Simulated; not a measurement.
# Scatterers in a Pb-Sn chain started as a zigzag

Which defect blocks the current most, and in which spin?

Main program and level: unnamed code; DFT PBE, plane waves, PAW; relaxation of a chain's period, in the first sound run; inputs show where later runs differ.

## 1. Set-up

The cell holds 2 atoms: 1 Pb and 1 Sn. Its edges and angles: a = 9.000 Å, b = 7.500 Å, c = 4.882 Å, α = 90.0°, β = 90.0°, γ = 90.0°. Vacuum lies along a and b. The structure's axis is c.

Structure file:

```cif
data_structure
_symmetry_space_group_name_H-M 'P 1'
_symmetry_Int_Tables_number 1
_cell_length_a 9.0000
_cell_length_b 7.5000
_cell_length_c 4.8818
_cell_angle_alpha 90.000
_cell_angle_beta 90.000
_cell_angle_gamma 90.000
_cell_volume 329.52
loop_
_atom_site_label
_atom_site_type_symbol
_atom_site_fract_x
_atom_site_fract_y
_atom_site_fract_z
_atom_site_occupancy
Pb1 Pb 0.42790 0.50000 0.00000 1
Sn2 Sn 0.57210 0.50000 0.50000 1
```

## 2. Relaxing the period

Band widths follow the bond lengths, so the chain is relaxed first. The atoms and the third cell vector are free; the box across stays fixed as vacuum. Moments are seeded so that a magnetic state can form if it lies lower. A Fermi-Dirac smearing is set since the result may be a metal. The pressure printed is a third of the stress's trace over the whole box, vacuum included; only the stress along the axis is relaxed.

Contents of input.yaml:

```yaml
crystal:
  lattice:
    - [9.0, 0.0, 0.0]
    - [0.0, 7.5, 0.0]
    - [0.0, 0.0, 4.8818172409]
  atoms:
    - { symbol: Pb, position: [0.427896992, 0.5, 0.0], spin: 0.5 }
    - { symbol: Sn, position: [0.572103008, 0.5, 0.5], spin: 0.5 }
magnetization:
  spin_polarized: true
kpoints:
  mp_grid: { grid: [1, 1, 17] }
scf:
  occupations: { method: fermi_dirac, width: 0.05 }
hamiltonian:
  xc: pbe
relax:
  cell: { fix: [a, b, alpha, beta, gamma] }
  max_steps: 60
```

Launch:

```bash
$ dft run input.yaml --threads 4 --pin off --max-ram 8192MiB --backend cpu --events-out ev --progress --plain --runs-dir out
```

Numbers of over 12 decimals in the logs are rounded to 6 here.

Output:

```text
Engine: dft, x86_64-unknown-linux-gnu
Pseudopotentials: kind: paw
Pseudopotential: Pb, paw, valence charge 14, recommended cutoff 420 eV (normal), Pb.paw
Pseudopotential: Sn, paw, valence charge 14, recommended cutoff 420 eV (normal), Sn.paw
Functional definition: PBE
  parameter kappa = 0.804
  parameter beta = 0.066725
  exchange = pbe_x(kappa = kappa, mu = beta*pi^2/3)
  correlation = pbe_c(beta = beta)
Crystal: 2 atoms, lattice volume = 329.523 Å³
Basis set: ecut = 420 eV, 6411 PW (Γ), exchange–correlation on 128×108×72 points (8 copies of the dense FFT grid, shifted against one another)
Bands: 19, of which v1, the nominal top of the filled ones, is band 14 counted from 1 (13 counted from 0)
Symmetry: 4 space group operations
Space group: Pmm2 (ITA 25), of the structure as read, at distance tolerance 6.9e-5 Å
Magnetic group: BNS 25.57 (UNI 155), of the structure as read, at distance tolerance 6.9e-5 Å
k-points: 9 of 17
Non-local potential: Pb, projectors of the file, l = 0: 2, l = 1: 2, l = 2: 2, l = 3: 2
Non-local potential: Sn, projectors of the file, l = 0: 2, l = 1: 2, l = 2: 2, l = 3: 2
PAW form: soft (Blöchl's): semilocal exchange-correlation on the pseudo side does not see the compensation charge
PAW one-centre angular grid: Pb, 590 points (default); XC on 64 Gauss nodes
PAW one-centre angular grid: Sn, 590 points (default); XC on 64 Gauss nodes
Initial density: superposition of atomic densities (neutral atoms: chi_scale 0, normalization atom)
Starting moments: Σ|m| = 1 μB on 2 of 2 sites
Initial wavefunctions: pseudopotential atomic-orbital guess
Functional: x = pbe(κ = 0.804, μ = 0.219515), c = pbe(β = 0.066725)
iter 1 solved again at ethr=1.38e-3 eV; its pass at ethr=3.10e-3 eV (dr2=3.86e-1 eV) is discarded
SCF iter   1: F=—  HF=-17928.460533 eV  |F-HF|=—  |Δ(HF+E_count)|=         —  Δρ=1.03e-2 (↑1.03e-2 ↓1.00e-2)  dr2=3.90e-1  dr2_m=2.63e-1  M=0.062 μB ∫|m|=0.064 μB  β_m=0.30  ethr=1.38e-3  ⟨swp⟩=1.0  Hψ=2520  notcnv=0
preconditioner: auto → Resta (q_TF=auto, 1.809 Å⁻¹)  ε∞=1.8  [insulator: Δε(μ)=0.149 eV  Ē_g=5.448 eV  σ=0.050 eV  W_gap=0.63  n_scr=34 (ndim 8)  ℏωp=5.0 eV  f_vac=0.617  D(μ)=1.25/eV (n_scr^D=2)  ε∞_Penn≈1.8  vacuum switching on, ρ_ref=2.2e-3 e/Å³]
spin=Collinear: Resta preconditioning applied to the charge; magnetization (m = ρ↑ − ρ↓) channel mixes plain (no charge-response kernel on spin).
SCF iter   2: F=—  HF=-17928.420340 eV  |F-HF|=—  |Δ(HF+E_count)|=   4.02e-2  Δρ=7.17e-3 (↑7.17e-3 ↓7.14e-3)  dr2=1.73e-1  dr2_m=1.32e-1  M=0.043 μB ∫|m|=0.045 μB  β_m=0.30  ethr=1.38e-3  ⟨swp⟩=2.0  Hψ=401  notcnv=0
SCF iter   3: F=—  HF=-17928.386146 eV  |F-HF|=—  |Δ(HF+E_count)|=   3.42e-2  Δρ=4.88e-3 (↑4.56e-3 ↓4.88e-3)  dr2=9.09e-3  dr2_m=6.56e-2  M=0.031 μB ∫|m|=0.032 μB  β_m=0.30  ethr=6.18e-4  ⟨swp⟩=3.2  Hψ=542  notcnv=0
SCF iter   4: F=—  HF=-17928.393464 eV  |F-HF|=—  |Δ(HF+E_count)|=   7.32e-3  Δρ=3.41e-3 (↑3.21e-3 ↓3.41e-3)  dr2=1.66e-3  dr2_m=3.27e-2  M=0.022 μB ∫|m|=0.023 μB  β_m=0.30  ethr=3.25e-5  ⟨swp⟩=2.3  Hψ=673  notcnv=0
SCF iter   5: F=—  HF=-17928.397501 eV  |F-HF|=—  |Δ(HF+E_count)|=   4.04e-3  Δρ=2.35e-3 (↑2.30e-3 ↓2.35e-3)  dr2=2.63e-4  dr2_m=1.63e-2  M=0.016 μB ∫|m|=0.017 μB  β_m=0.30  ethr=5.92e-6  ⟨swp⟩=2.5  Hψ=597  notcnv=0
SCF iter   6: F=—  HF=-17928.399472 eV  |F-HF|=—  |Δ(HF+E_count)|=   1.97e-3  Δρ=1.64e-3 (↑1.64e-3 ↓1.64e-3)  dr2=5.77e-5  dr2_m=8.14e-3  M=0.012 μB ∫|m|=0.013 μB  β_m=0.30  ethr=9.40e-7  ⟨swp⟩=2.1  Hψ=404  notcnv=0
SCF iter   7: F=—  HF=-17928.400457 eV  |F-HF|=—  |Δ(HF+E_count)|=   9.84e-4  Δρ=1.17e-3 (↑1.17e-3 ↓1.15e-3)  dr2=2.13e-6  dr2_m=4.06e-3  M=0.009 μB ∫|m|=0.010 μB  β_m=0.30  ethr=2.06e-7  ⟨swp⟩=2.0  Hψ=594  notcnv=0
Mixer restart at iter 7: flushing history
spin-set hold released at iteration 7 (site moments contracting): the magnetisation degrees of freedom join the quasi-Newton model from the next iteration; the mixer history was flushed
SCF iter   8: F=—  HF=-17928.400961 eV  |F-HF|=—  |Δ(HF+E_count)|=   5.04e-4  Δρ=8.22e-4 (↑8.22e-4 ↓8.15e-4)  dr2=1.10e-6  dr2_m=2.02e-3  M=0.007 μB ∫|m|=0.007 μB  β_m=0.65  ethr=7.60e-9  ⟨swp⟩=2.3  Hψ=606  notcnv=0
SCF iter   9: F=—  HF=-17928.401490 eV  |F-HF|=—  |Δ(HF+E_count)|=   5.29e-4  Δρ=1.25e-5 (↑1.25e-5 ↓1.19e-5)  dr2=2.83e-8  dr2_m=4.45e-7  M=0.001 μB ∫|m|=0.001 μB  β_m=0.82  ethr=3.93e-9  ⟨swp⟩=3.0  Hψ=673  notcnv=0
SCF iter  10: F=—  HF=-17928.401490 eV  |F-HF|=—  |Δ(HF+E_count)|=   2.49e-7  Δρ=4.79e-6 (↑4.79e-6 ↓4.64e-6)  dr2=3.82e-9  dr2_m=6.65e-8  M=0.000 μB ∫|m|=0.000 μB  β_m=0.91  ethr=1.01e-10  ⟨swp⟩=5.0  Hψ=1164  notcnv=0
SCF iter  11: F=—  HF=-17928.401490 eV  |F-HF|=—  |Δ(HF+E_count)|=   3.04e-7  Δρ=1.12e-6 (↑1.12e-6 ↓8.09e-7)  dr2=9.96e-9  dr2_m=1.91e-9  M=0.000 μB ∫|m|=0.000 μB  β_m=0.85  ethr=1.36e-11  ⟨swp⟩=4.9  Hψ=1062  notcnv=0
SCF iter  12: F=—  HF=-17928.401490 eV  |F-HF|=—  |Δ(HF+E_count)|=   6.10e-9  Δρ=5.89e-7 (↑3.52e-7 ↓5.89e-7)  dr2=2.98e-9  dr2_m=5.59e-10  M=0.000 μB ∫|m|=0.000 μB  β_m=0.81  ethr=1.36e-11  ⟨swp⟩=4.0  Hψ=983  notcnv=0
SCF iter  13: F=—  HF=-17928.401490 eV  |F-HF|=—  |Δ(HF+E_count)|=   2.35e-9  Δρ=2.74e-7 (↑2.74e-7 ↓2.36e-7)  dr2=6.28e-10  dr2_m=1.36e-10  M=0.000 μB ∫|m|=0.000 μB  β_m=0.72  ethr=1.07e-11  ⟨swp⟩=3.1  Hψ=794  notcnv=0
SCF iter  14: F=—  HF=-17928.401490 eV  |F-HF|=—  |Δ(HF+E_count)|=  5.02e-10  Δρ=1.11e-7 (↑1.11e-7 ↓1.07e-7)  dr2=7.31e-12  dr2_m=3.50e-11  M=0.000 μB ∫|m|=0.000 μB  β_m=0.86  ethr=2.24e-12  ⟨swp⟩=3.0  Hψ=729  notcnv=0
SCF iter  15: F=-17928.401490 eV  HF=-17928.401490 eV  |F-HF|=7.28e-12  |Δ(HF+E_count)|=  2.26e-10  Δρ=2.72e-8 (↑2.64e-8 ↓2.72e-8)  dr2=2.60e-12  dr2_m=1.73e-12  M=0.000 μB ∫|m|=0.000 μB  ethr=1.00e-12  ⟨swp⟩=2.4  Hψ=643  notcnv=0
WARN: the starting moments were not kept: the SCF closed with an absolute magnetisation of 5.2e-6 μB, where they sum to 1 μB in size (2 sites). That is at most 0.1 of that sum. Measured as dr2_m measures the in/out step, that magnetisation stands 1.4e-12 eV from none, at or under the dr2_threshold of 1.0e-7 eV: it is no larger than a step whose dr2_m would equal this threshold. The system may hold no moment; this SCF [...]
SCF 1 converged in 15 iterations: F = -17928.401490 eV  dr2 = 2.60e-12
  greatest PAW one-centre occupation: 0.991 electrons in one spin orbital (limit 2), on the Sn atom at site 1 (counted from 0), in its partial waves of l = 2
[...]
SCF iter   9: F=-17928.468049 eV  HF=-17928.468049 eV  |F-HF|=5.82e-11  |Δ(HF+E_count)|=   1.38e-9  Δρ=1.10e-7 (↑9.91e-8 ↓1.10e-7)  dr2=3.32e-11  dr2_m=2.62e-11  M=-0.000 μB ∫|m|=0.000 μB  ethr=1.05e-12  ⟨swp⟩=1.0  Hψ=968  notcnv=0
the starting moments were not kept: the SCF closed with an absolute magnetisation of 2.9e-5 μB, where they sum to 1 μB in size (2 sites). That is at most 0.1 of that sum. Measured as dr2_m measures the in/out step, that magnetisation stands 3.4e-11 eV from none, at or under the dr2_threshold of 2.0e-7 eV: it is no larger than a step whose dr2_m would equal this threshold.
SCF 3 converged in 9 iterations: F = -17928.468049 eV  dr2 = 3.32e-11
relax step   3: F+E_penalty+E_count = -17928.46804863 eV  Δ(F+E_penalty+E_count) = -3.452e-2 eV  max|allowed force component| = 2.970e-2 eV/Å  Δτ_max = 0.0702 Å  P = +0.050 GPa  Ω = 323.957 Å³  energy of the carried Pulay correction = +1.633e-4 eV  fix = [a, b, alpha, beta, gamma]  reactions: a +0.059, b +0.258 GPa  (9 SCF iters, dr2 threshold 2.00e-7 eV, accepted)
[...]
relax step   4: F+E_penalty+E_count = -17928.46839385 eV  Δ(F+E_penalty+E_count) = -3.452e-4 eV  max|allowed force component| = 1.786e-2 eV/Å  Δτ_max = 0.0006 Å  P = +0.062 GPa  Ω = 323.639 Å³  energy of the carried Pulay correction = +1.727e-4 eV  fix = [a, b, alpha, beta, gamma]  reactions: a +0.068, b +0.258 GPa  (5 SCF iters, dr2 threshold 7.07e-8 eV, accepted)
[...]
relax step   5: F+E_penalty+E_count = -17928.46940663 eV  Δ(F+E_penalty+E_count) = -1.013e-3 eV  max|allowed force component| = 1.097e-2 eV/Å  Δτ_max = 0.0035 Å  P = +0.115 GPa  Ω = 321.466 Å³  energy of the carried Pulay correction = +2.375e-4 eV  fix = [a, b, alpha, beta, gamma]  reactions: a +0.091, b +0.259 GPa  (7 SCF iters, dr2 threshold 4.89e-8 eV, accepted)
[...]
relax step   6: F+E_penalty+E_count = -17928.46944602 eV  Δ(F+E_penalty+E_count) = -3.939e-5 eV  max|allowed force component| = 1.413e-3 eV/Å  Δτ_max = 0.0023 Å  P = +0.114 GPa  Ω = 321.210 Å³  energy of the carried Pulay correction = +2.452e-4 eV  fix = [a, b, alpha, beta, gamma]  reactions: a +0.084, b +0.258 GPa  (6 SCF iters, dr2 threshold 7.52e-9 eV, accepted)
Basis set: ecut = 420 eV, 6253 PW (Γ), exchange–correlation on 128×108×64 points (8 copies of the dense FFT grid, shifted against one another)
Initial wavefunctions: pseudopotential atomic-orbital guess (no wavefunctions were taken with the density)
iter 1 solved again at ethr=2.12e-7 eV; its pass at ethr=3.10e-3 eV (dr2=5.94e-5 eV) is discarded
SCF iter   1: F=—  HF=-17928.469212 eV  |F-HF|=—  |Δ(HF+E_count)|=         —  Δρ=7.94e-6 (↑7.93e-6 ↓7.94e-6)  dr2=1.50e-7  dr2_m=5.13e-12  M=0.000 μB ∫|m|=0.000 μB  β_m=0.30  ethr=2.12e-7  ⟨swp⟩=3.3  Hψ=3056  notcnv=0
preconditioner: auto → LDOS  [metal: Δε(μ)=0.006 eV  Ē_g=6.692 eV  σ=0.050 eV  W_gap=0.03  n_scr=38 (ndim 8)  ℏωp=5.9 eV  f_vac=0.636  D(μ)=2.43/eV (n_scr^D=8)]
spin=Collinear: LDOS preconditioning applied to the charge; magnetization (m = ρ↑ − ρ↓) channel mixes plain (no charge-response kernel on spin).
SCF iter   2: F=—  HF=-17928.469215 eV  |F-HF|=—  |Δ(HF+E_count)|=   2.36e-6  Δρ=5.32e-6 (↑5.31e-6 ↓5.32e-6)  dr2=6.09e-8  dr2_m=3.58e-12  M=0.000 μB ∫|m|=0.000 μB  β_m=0.53  ethr=5.37e-10  ⟨swp⟩=2.8  Hψ=612  notcnv=0
SCF iter   3: F=—  HF=-17928.469215 eV  |F-HF|=—  |Δ(HF+E_count)|=   1.05e-7  Δρ=9.76e-7 (↑9.73e-7 ↓9.76e-7)  dr2=2.17e-9  dr2_m=8.84e-13  M=0.000 μB ∫|m|=0.000 μB  β_m=0.59  ethr=2.17e-10  ⟨swp⟩=2.2  Hψ=546  notcnv=0
SCF iter   4: F=—  HF=-17928.469215 eV  |F-HF|=—  |Δ(HF+E_count)|=   5.57e-9  Δρ=1.57e-7 (↑1.57e-7 ↓1.57e-7)  dr2=1.36e-10  dr2_m=3.32e-13  M=0.000 μB ∫|m|=0.000 μB  β_m=0.64  ethr=7.75e-12  ⟨swp⟩=2.1  Hψ=486  notcnv=0
SCF iter   5: F=—  HF=-17928.469215 eV  |F-HF|=—  |Δ(HF+E_count)|=  1.09e-11  Δρ=4.13e-8 (↑3.97e-8 ↓4.13e-8)  dr2=2.17e-11  dr2_m=1.46e-13  M=0.000 μB ∫|m|=0.000 μB  β_m=0.68  ethr=1.00e-12  ⟨swp⟩=6.2  Hψ=1520  notcnv=0
SCF iter   6: F=-17928.469215 eV  HF=-17928.469215 eV  |F-HF|=3.64e-12  |Δ(HF+E_count)|=  1.09e-11  Δρ=1.05e-8 (↑7.99e-9 ↓1.05e-8)  dr2=2.40e-12  dr2_m=5.25e-14  M=0.000 μB ∫|m|=0.000 μB  ethr=1.00e-12  ⟨swp⟩=6.0  Hψ=1393  notcnv=0
the starting moments were not kept: the SCF closed with an absolute magnetisation of 1.3e-6 μB, where they sum to 1 μB in size (2 sites). That is at most 0.1 of that sum. Measured as dr2_m measures the in/out step, that magnetisation stands 7.3e-14 eV from none, at or under the dr2_threshold of 2.0e-11 eV: it is no larger than a step whose dr2_m would equal this threshold.
SCF 7 converged in 6 iterations: F = -17928.469215 eV  dr2 = 2.40e-12
relax step   7: F+E_penalty+E_count = -17928.46921461 eV  Δ(F+E_penalty+E_count) = +2.314e-4 eV  max|allowed force component| = 1.606e-3 eV/Å  Δτ_max = 0.0000 Å  P = +0.113 GPa  Ω = 321.210 Å³  fix = [a, b, alpha, beta, gamma]  reactions: a +0.083, b +0.258 GPa  stress off target by 1.79e-3 GPa on what of the cell is left free  SCF on the basis re-selected at this cell (its energy is not comparable with the rows above)  (6 SCF iters)
basis re-selected at this cell: Δ(F+E_penalty+E_count) = +2.314e-4 eV, ΔP = -0.000 GPa vs the last step (what re-selecting the basis moved, of the pressure what is left beyond the Pulay correction that the steps carried, after the strain that the cell walked since its last selection, with what the two solves' SCF thresholds leave and, on support functions, any second-order correction that the steps lacked; it is no measure of the basis error at this ecutwfc). The dense FFT grid was sized anew with the basis: this SCF ran on 64×54×32 points, the steps before it on 64×54×36, so part of this shift can come from that change (see relax.cell in the input reference). [rest of the remark cut]
SCF converged after 6 iterations
Magnetization: 0.0000 μB (14.0000 up, 14.0000 down)
Absolute magnetization: 0.0000 μB (∫|ρ↑−ρ↓|, with the PAW one-centre terms)
Spin contamination: 0.0000 ħ² per cell (⟨S²⟩ above its minimum at these occupations)
Per-site moments (μB) at R_I (Å): [(1.087329808173539e-7, 1.168119), (2.6838813648762697e-7, 1.168119)]
Free energy (F): -17928.469215 eV
Harris-Foulkes:  -17928.469215 eV  (|F-HF|=3.64e-12)
Internal energy: -17928.451721 eV  (E = F + TS)
E sigma→0 (E₀):  -17928.460468 eV
Entropy (-TS):   -0.017493 eV (-8.747 meV/atom)
Fermi energy:    -1.419327 eV
--- Per-component energies (eV) ---
  E_band       = -451.577528
  E_kinetic    = 473.947467
  E_local      = -5282.833391  (includes V_loc(G=0)·N_el)
  E_nonlocal   = 316.909166
  E_hartree    = 2477.385850
  E_xc         = -600.517944
  E_vxc        = -224.480569  (∫ρ·V_xc dr)
  E_paw        = -14541.670527  (= ΣΔE_a)
  E_vpaw       = -689.891864  (= ΣTr[D̂ρ^β])
  E_aug_tail   = 0.000048  (compensation charges beyond the density's cutoff)
  E_ewald      = -771.672391
  E_smearing   = -0.017493  (= −TS)
  E_closure    = 0.000000  (closes the sum)
  Σ components = -17928.469215   (vs F -17928.469215, Δ=0.00e0)
--- Forces (eV/Å), atoms counted from 1 ---
  atom   1  Pb    -0.00160746     0.00000000     0.00000000
  atom   2  Sn     0.00160384     0.00000000     0.00000000
  max |Σ_I F_I| component: 3.62e-6 eV/Å
--- Stress (GPa, compression-positive) ---
        0.083370       0.000000       0.000000
        0.000000       0.257761       0.000000
        0.000000       0.000000      -0.001790
  P = ⅓ Tr σ = 0.1131 GPa (1.131 kbar)
--- Relaxed structure (6 steps of the walk, 6 accepted, 1 SCFs on fresh bases) ---
  F+E_penalty+E_count = -17928.46921461 eV   max|allowed force component| = 1.606e-3 eV/Å   (the final SCF, on the basis selected at the relaxed cell)
  cell:  # Å, volume = 321.2097 Å³
    - [9.0, 0.0, 0.0]
    - [0.0, 7.5, 0.0]
    - [0.0, 0.0, 4.758662]
  atoms:
    - { symbol: Pb, position: [0.414692, 0.5, 0.0] }
    - { symbol: Sn, position: [0.585308, 0.5, 0.5] }
```

Elapsed: 12 s, on 4 threads of Intel Xeon 6975P-C (Granite Rapids), shared host; peak memory 0.69 GiB; 43 s of CPU time.

Relaxation path:

```tsv
step	energy less that of the first step (eV)	largest force component (eV/Å)	pressure (GPa)	volume (Å³)
1	0.0000	0.6701	0.38	329.52
2	-0.0320	0.4949	-0.22	323.14
3	-0.0666	0.0297	0.05	323.96
4	-0.0669	0.0179	0.06	323.64
5	-0.0679	0.0110	0.12	321.47
6	-0.0680	0.0014	0.11	321.21
7*	-0.0677	0.0016	0.11	321.21
```

Relaxation steps marked * repeat the geometry before them on a plane-wave basis chosen anew for their cell, so energy and pressure can jump there.

Forces are held to the 4 operations that the run works with; a distortion that breaks them can't arise in this run.

```tsv
cell as run	before	after	change
c (Å)	4.882	4.759	-2.5 %
```

The atoms that moved most (Å, along periodic axes as changes of fractional coordinates times the final cell, across vacuum about the mean position):

```tsv
atom	dx	dy	dz	length
Pb1	-0.119	0.000	0.000	0.119
Sn2	0.119	0.000	0.000	0.119
```

Final coordinates:

```xyz
2
Lattice="9.0000 0.0000 0.0000 0.0000 7.5000 0.0000 0.0000 0.0000 4.7587" Properties=species:S:1:pos:R:3
Pb    3.7322    3.7500    0.0000
Sn    5.2678    3.7500    2.3793
```

Numbers from this step:

```
energy at zero smearing    : -17928.4605 eV
cell length along the wire : 4.759 Å
```

The cell's length comes to 4.759 Å with no moment.

(Continued in part 2 of 3.)

[Logs are printed without paths, hosts, clocks, repeated set-up lines and the standing remarks that a program may print on its own settings, such as how far it seeks lower states.]

[Hosts, paths, dates, database ids (printed as entryN), source tags and the programs' standing remarks are cut or masked in the printed files.]
